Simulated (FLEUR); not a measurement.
**Magnetic state of FeO (Wuestite) from several starts**

Does FeO (Wuestite) prefer parallel or opposed moments?

Calculated with FLEUR MaX-R8.1; PBEsol with U = 5.4 eV, J = 0.9 eV on Fe d; all-electron FLAPW, Dirac cores, scalar-relativistic bands.

## Step 1: The starting structure

It takes space group Fm-3m (No. 225, cubic). Conventional cell: a = 4.300 Å, b = 4.300 Å, c = 4.300 Å, α = 90.00°, β = 90.00°, γ = 90.00°. Nearest to Fe lie 6 O at 2.15 Å. Nearest to O lie 6 Fe at 2.15 Å. Farther neighbours and most contacts between anions are not listed.

## Step 2: Start 1: ferro +

The parallel start comes first: it shows whether parallel moments hold. The U counters the self-interaction that shrinks the moments of a localised shell.

inpgen writes inp.xml from crystal.txt; cutoffs, mixing, functional, smearing and local orbitals are then set in the file. The k list default-1 (kpts.xml, not shown) is a Γ-centred 8×8×8 mesh; where the ranks do not divide the number of points, some are split in two of half the weight.

inp.xml

```
<?xml version="1.0" encoding="UTF-8" standalone="no"?>
<fleurInput fleurInputVersion="0.39">
   <comment>
      FeO
   </comment>
   <calculationSetup>
      <cutoffs Kmax="4.2" Gmax="12.6" GmaxXC="12.6" numbands="0"/>
      <scfLoop itmax="130" minDistance="0.0001" maxIterBroyd="15" imix="Anderson" alpha="0.05" precondParam="0.0" spinf="2.0" sdNocoIR="T"/>
      <coreElectrons ctail="T" frcor="F" kcrel="1" coretail_lmax="0"/>
      <xcFunctional name="PBEs" relativisticCorrections="F"/>
      <magnetism jspins="2"/>
      <soc l_soc="F" theta="0.0" phi="0.0" spav="F"/>
      <expertModes spex="0" secvar="F"/>
      <geometryOptimization l_f="F" forcealpha="1.0" forcemix="BFGS" epsdisp="0.00001" epsforce="0.00001"/>
      <ldaU l_linMix="F" mixParam="0.05" spinf="1.0"/>
   </calculationSetup>
   <cell>
      <bzIntegration valenceElectrons="22.0" mode="hist" fermiSmearingEnergy="0.00183747">
         <kPointListSelection listName="default-1"/>
         <xi:include xmlns:xi="http://www.w3.org/2001/XInclude" href="kpts.xml"> </xi:include>
      </bzIntegration>
      <xi:include xmlns:xi="http://www.w3.org/2001/XInclude" href="sym.xml"> </xi:include>
      <bulkLattice scale="1.0">
         <bravaisMatrix>
            <row-1>    0.0000000000000000     4.0629111678899994     4.0629111678899994</row-1>
            <row-2>    4.0629111678899994     0.0000000000000000     4.0629111678899994</row-2>
            <row-3>    4.0629111678899994     4.0629111678899994     0.0000000000000000</row-3>
         </bravaisMatrix>
      </bulkLattice>
   </cell>
   <atomSpecies>
      <species name="Iron (Fe) 4.000" element="Fe" atomicNumber="26">
         <mtSphere radius="2.53" gridPoints="837" logIncrement="0.015"/>
         <atomicCutoffs lmax="10" lnonsphr="8"/>
         <electronConfig flipSpins="F">
            <coreConfig>(1s1/2) (2s1/2) (2p1/2) (2p3/2)</coreConfig>
            <valenceConfig>(3s1/2) (3p1/2) (3p3/2) (4s1/2) (3d3/2) (3d5/2)</valenceConfig>
            <stateOccupation state="(3d3/2)" spinUp="2.0" spinDown="0.4"/>
            <stateOccupation state="(3d5/2)" spinUp="3.0" spinDown="0.6"/>
         </electronConfig>
         <energyParameters s="4" p="4" d="3" f="4"/>
         <ldaU l="2" U="5.4" J="0.9" l_amf="F"/>
         <lo type="SCLO" l="0" n="3" eDeriv="0"/>
         <lo type="SCLO" l="1" n="3" eDeriv="0"/>
      </species>
      <species name="Oxygen (O)" element="O" atomicNumber="8">
         <mtSphere radius="1.43" gridPoints="473" logIncrement="0.022"/>
         <atomicCutoffs lmax="6" lnonsphr="4"/>
         <electronConfig flipSpins="F">
            <coreConfig>(1s1/2)</coreConfig>
            <valenceConfig>(2s1/2) (2p1/2) (2p3/2)</valenceConfig>
            <stateOccupation state="(2p1/2)" spinUp="0.666667" spinDown="0.666667"/>
            <stateOccupation state="(2p3/2)" spinUp="1.333333" spinDown="1.333333"/>
         </electronConfig>
         <energyParameters s="2" p="2" d="3" f="4"/>
      </species>
   </atomSpecies>
   <atomGroups>
      <atomGroup species="Iron (Fe) 4.000">
         <relPos label="                   1">.0000000000 .0000000000 .0000000000</relPos>
         <force calculate="T" relaxXYZ="TTT"/>
      </atomGroup>
      <atomGroup species="Oxygen (O)">
         <relPos label="                   2">1.000/2.000 1.000/2.000 1.000/2.000</relPos>
         <force calculate="T" relaxXYZ="TTT"/>
      </atomGroup>
   </atomGroups>
   <output dos="F" band="F" slice="F">
      <bandDOS minEnergy="-.5*Htr" maxEnergy="0.5*Htr" sigma="0.015" storeEVData="T"/>
      <plotting iplot="0" polar="F">
         <plot TwoD="T" vec1="  1.0  0.0  0.0" vec2="  0.0  1.0  0.0" vec3="  0.0  0.0  1.0" zero="  0.0  0.0  0.0" file="plot"/>
      </plotting>
      <moessbauerParams electricFieldGradient="F" isomerShift="T" coreHyperfine="T" valenceHyperfine="T"/>
   </output>
</fleurInput>
```

crystal.txt

```
FeO
&input film=F cartesian=F /
0.00000000000  2.15000000000  2.15000000000
2.15000000000  0.00000000000  2.15000000000
2.15000000000  2.15000000000  0.00000000000
1.8897261246
1.0 1.0 1.0

2
26 0.00000000000  0.00000000000  0.00000000000 : 4.000
8 0.50000000000  0.50000000000  0.50000000000

&kpt div1=8 div2=8 div3=8 gamma=T /
```

On the command line:

```
$ OMP_NUM_THREADS=1 inpgen -f crystal.txt > inpgen.log  # inp.xml is then edited as shown
$ OMP_NUM_THREADS=1 mpirun -n 4 fleur_MPI > fleur.log
```

Log:

```text
Welcome to FLEUR        (www.flapw.de)
      MaX-Release 8.1          (www.max-centre.eu)

 ========== k-point set info ==========
 Selected k-point list: default-1
 k-point list type: mesh
 0 x 0 x 0
 Number of k points: 32

 ------------Calculation Setup---------------------------
 Number of MPI-tasks      :            4
 Number of PE/node        :            4
 Number of OMP-threads    :            1
 k-points in parallel     :            4
 pe's per k-point         :            1
 No of k-point loops      :            8
 Eigenvalue solver        :       lapack
 Number of basis functions:          188
 Approximate size of matrices (H+S) per k-point:         0.001 GB
 --------------------------------------------------------
 no density matrix found ... skipping LDA+U
 [... lines of the core solver left out ...]
 Reset of history
 Iteration:     1   Distance:      21.80945116 me/bohr^3
 [... lines of the core solver left out ...]
 Iteration:     2   Distance:      19.57011792 me/bohr^3
 [... lines of the core solver left out ...]
 Iteration:     3   Distance:      16.73098214 me/bohr^3
 [... lines of the core solver left out ...]
 Iteration:     4   Distance:       9.42101577 me/bohr^3
 [... lines of the core solver left out ...]
 Iteration:     5   Distance:       8.38325075 me/bohr^3
 [... lines of the core solver left out ...]
 Iteration:     6   Distance:       3.71647963 me/bohr^3
 [... lines of the core solver left out ...]
 Iteration:     7   Distance:       2.85409796 me/bohr^3
 [... lines of the core solver left out ...]
 Iteration:     8   Distance:       0.94548989 me/bohr^3
 [... lines of the core solver left out ...]
 Iteration:     9   Distance:       0.37134230 me/bohr^3
 [... lines of the core solver left out ...]
 Iteration:    10   Distance:       0.18598988 me/bohr^3
 [... lines of the core solver left out ...]
 Iteration:    11   Distance:       0.03257086 me/bohr^3
 [... lines of the core solver left out ...]
[... rest left out ...]

--- out.xml (last complete iteration) ---
<iteration numberForCurrentRun="   19" overallNumber="   19">
         <energyParameters units="Htr">
            <atomicEP atomType="1" spin="1" branch="4s" branchLowest="-2.95" branchHighest="1.33" value="0.1985831653"/>
            <atomicEP atomType="1" spin="1" branch="4p" branchLowest="-1.70" branchHighest="1.84" value="0.3390412569"/>
            <atomicEP atomType="1" spin="1" branch="3d" branchLowest="-9.99" branchHighest="0.29" value="0.2070050502"/>
            <atomicEP atomType="1" spin="1" branch="4f" branchLowest="-9.99" branchHighest="2.96" value="0.6578341085"/>
            <loAtomicEP atomType="1" spin="1" branch="3s" branchLowest="-29.54" branchHighest="-2.95" value="-2.9507174934"/>
            <loAtomicEP atomType="1" spin="1" branch="3p" branchLowest="-25.09" branchHighest="-1.70" value="-1.7081979854"/>
            <atomicEP atomType="2" spin="1" branch="2s" branchLowest="-18.23" branchHighest="0.83" value="-0.4219917358"/>
            <atomicEP atomType="2" spin="1" branch="2p" branchLowest="-9.99" branchHighest="1.21" value="0.0223415171"/>
            <atomicEP atomType="2" spin="1" branch="3d" branchLowest="-9.99" branchHighest="5.89" value="0.3026095524"/>
            <atomicEP atomType="2" spin="1" branch="4f" branchLowest="-9.99" branchHighest="10.22" value="0.4627482397"/>
            <atomicEP atomType="1" spin="2" branch="4s" branchLowest="-2.79" branchHighest="1.43" value="0.2095460063"/>
            <atomicEP atomType="1" spin="2" branch="4p" branchLowest="-1.54" branchHighest="1.94" value="0.3399755473"/>
            <atomicEP atomType="1" spin="2" branch="3d" branchLowest="-9.99" branchHighest="0.44" value="0.3267253097"/>
            <atomicEP atomType="1" spin="2" branch="4f" branchLowest="-9.99" branchHighest="3.06" value="0.6511730365"/>
            <loAtomicEP atomType="1" spin="2" branch="3s" branchLowest="-29.47" branchHighest="-2.79" value="-2.7932865602"/>
            <loAtomicEP atomType="1" spin="2" branch="3p" branchLowest="-25.03" branchHighest="-1.54" value="-1.5543489645"/>
            <atomicEP atomType="2" spin="2" branch="2s" branchLowest="-18.23" branchHighest="0.85" value="-0.4083818141"/>
            <atomicEP atomType="2" spin="2" branch="2p" branchLowest="-9.99" branchHighest="1.23" value="0.0325324913"/>
            <atomicEP atomType="2" spin="2" branch="3d" branchLowest="-9.99" branchHighest="5.91" value="0.3094246588"/>
            <atomicEP atomType="2" spin="2" branch="4f" branchLowest="-9.99" branchHighest="10.24" value="0.4695515434"/>
         </energyParameters>
         <bandgap value="0.0788245713" units="eV"/>
         <sumValenceSingleParticleEnergies value="-14.2535718006" units="Htr"/>
         <FermiEnergy value="0.3739040023" units="Htr"/>
         <valenceDensity>
            <mtCharges spin="1">
               <mtCharge atomType="1" total="9.4814728" s="1.1895895" p="3.2390712" d="4.9707044" f="0.0573821"/>
               <mtCharge atomType="2" total="2.3872100" s="0.7186235" p="1.6636801" d="0.0042423" f="0.0005557"/>
            </mtCharges>
            <mtCharges spin="2">
               <mtCharge atomType="1" total="5.6878511" s="1.1604880" p="3.2188819" d="1.2320442" f="0.0550918"/>
               <mtCharge atomType="2" total="2.1897800" s="0.6961542" p="1.4900398" d="0.0033746" f="0.0001810"/>
            </mtCharges>
            <spinDependentCharge spin="1" total="13.0019531" interstitial="1.1332704" mtSpheres="11.8686827"/>
            <spinDependentCharge spin="2" total="8.9980469" interstitial="1.1204158" mtSpheres="7.8776311"/>
            <totalCharge value="22.0000000000"/>
         </valenceDensity>
         <allElectronCharges>
            <spinDependentCharge spin="1" total="19.0019610" interstitial="1.1332707" mtSpheres="17.8686903"/>
            <spinDependentCharge spin="2" total="14.9980390" interstitial="1.1204160" mtSpheres="13.8776230"/>
            <totalCharge value="33.9999999990"/>
         </allElectronCharges>
         <magneticMomentsInMTSpheres units="muBohr">
            <globalMagMoment atomType="1" vec="0.00000   0.00000   3.79364"/>
            <localMagMoment atomType="1" vec="0.00000   0.00000   3.79364"/>
            <globalMagMoment atomType="2" vec="0.00000   0.00000   0.19743"/>
            <localMagMoment atomType="2" vec="0.00000   0.00000   0.19743"/>
         </magneticMomentsInMTSpheres>
         <moessbauerParams unitsHFF="kG" unitsIS="e/bohr^3" unitsEFG="Htr/bohr^2">
            <coreHyperfineField atomType="1" hffTotal="-942.13038" isTotal="14928.11035">
               <shell n="1" l="0" hff="-17.73662" isomerShift="13641.40030"/>
               <shell n="2" l="0" hff="-926.99215" isomerShift="1279.70492"/>
               <shell n="2" l="1" hff="2.59838" isomerShift="7.00513"/>
            </coreHyperfineField>
            <coreHyperfineField atomType="2" hffTotal="-28.86018" isTotal="303.34775">
               <shell n="1" l="0" hff="-28.86018" isomerShift="303.34775"/>
            </coreHyperfineField>
            <isomerShift atomType="1" nucleusRadius="0.0000903" averageDensity="15117.07728"/>
            <isomerShift atomType="2" nucleusRadius="0.0000595" averageDensity="318.33272"/>
         </moessbauerParams>
         <totalEnergy value="    -1346.5538261473" units="Htr">
            <sumOfEigenvalues value="     -772.7211653508">
               <coreElectrons value="-758.4675935503"/>
               <valenceElectrons value="-14.2535718006"/>
            </sumOfEigenvalues>
            <densityCoulombPotentialIntegral value="-2053.3906945945"/>
            <densityEffectivePotentialIntegral value="-2135.9412275742"/>
            <chargeDenXCDenIntegral value="-63.0841904043"/>
            <FockExchangeEnergyValence value="0.0000000000"/>
            <FockExchangeEnergyCore value="0.0000000000"/>
            <atomTypeDependentContributions atomType="1">
               <electronNucleiInteractionDifferentMTs value="1520.5422352011"/>
               <MadelungTerm value="-8.6698727974"/>
            </atomTypeDependentContributions>
            <atomTypeDependentContributions atomType="2">
               <electronNucleiInteractionDifferentMTs value="86.3685852731"/>
               <MadelungTerm value="-4.8522891244"/>
            </atomTypeDependentContributions>
            <dftUCorrection value="-0.4386317269"/>
            <tkbTimesEntropy value="0.0004260699"/>
            <freeEnergy value="-1346.5542522171"/>
            <extrapolationTo0K value="-1346.5540391822"/>
         </totalEnergy>
         <ldaUDensityMatrix>
            <densityMatrixFor spin="1" atomType="1" uIndex="1" l="2" U="5.40000000" J="0.90000000">
               (+0.99902,+0.00000) (+0.00000,+0.00000) (+0.00000,+0.00000) (+0.00000,+0.00000) (+0.02438,+0.00000)
               (+0.00000,+0.00000) (+0.97464,+0.00000) (+0.00000,+0.00000) (+0.00000,+0.00000) (+0.00000,+0.00000)
               (+0.00000,+0.00000) (+0.00000,+0.00000) (+1.02339,+0.00000) (+0.00000,+0.00000) (+0.00000,+0.00000)
               (+0.00000,+0.00000) (+0.00000,+0.00000) (+0.00000,+0.00000) (+0.97464,+0.00000) (+0.00000,+0.00000)
               (+0.02438,+0.00000) (+0.00000,+0.00000) (+0.00000,+0.00000) (+0.00000,+0.00000) (+0.99902,+0.00000)
            </densityMatrixFor>
            <densityMatrixFor spin="2" atomType="1" uIndex="1" l="2" U="5.40000000" J="0.90000000">
               (+0.22710,+0.00000) (+0.00000,+0.00000) (+0.00000,+0.00000) (+0.00000,+0.00000) (-0.09652,+0.00000)
               (+0.00000,+0.00000) (+0.32363,+0.00000) (+0.00000,+0.00000) (+0.00000,+0.00000) (+0.00000,+0.00000)
               (+0.00000,+0.00000) (+0.00000,+0.00000) (+0.13058,+0.00000) (+0.00000,+0.00000) (+0.00000,+0.00000)
               (+0.00000,+0.00000) (+0.00000,+0.00000) (+0.00000,+0.00000) (+0.32363,+0.00000) (+0.00000,+0.00000)
               (-0.09652,+0.00000) (+0.00000,+0.00000) (+0.00000,+0.00000) (+0.00000,+0.00000) (+0.22710,+0.00000)
            </densityMatrixFor>
         </ldaUDensityMatrix>
         <ldaUDensityMatrixConvergence>
            <distance spin="1" distance="0.000000"/>
            <distance spin="2" distance="0.000001"/>
         </ldaUDensityMatrixConvergence>
         <densityConvergence units="me/bohr^3">
            <chargeDensity spin="1" distance="0.0000322487"/>
            <chargeDensity spin="2" distance="0.0000120281"/>
            <overallChargeDensity distance="0.0000374035"/>
            <spinDensity distance="0.0000311495"/>
         </densityConvergence>
      </iteration>
```

Run time: 9.8 s. Hardware: 4 MPI ranks of Arm Neoverse V2, shared host; peak memory 0.21 GiB.

Read from the output:

* free energy: -36641.6079 eV
* program's band gap on this mesh (in a metal only a level spacing): 0.07882 eV
* magnetization: 4.004 μB
* final state: ferromagnetic
* largest moment: 3.794 μB

After 19 cycles the largest moment stands at 3.79 μB.

(Part 1 of 2 ends here.)

[Logs and program files are shortened in this print: banners, set-up blocks, solver, clock and traceback lines can be left out without a mark of their own.]

[Logs are printed without paths, hosts, clocks, repeated set-up lines and the standing remarks that a program may print on its own settings, such as how far it seeks lower states.]

[Hosts, paths, dates, database ids (printed as entryN), source tags and the programs' standing remarks are cut or masked in the printed files.]

[Where a cell is said to come from a database of computed structures, the database is the Materials Project.]
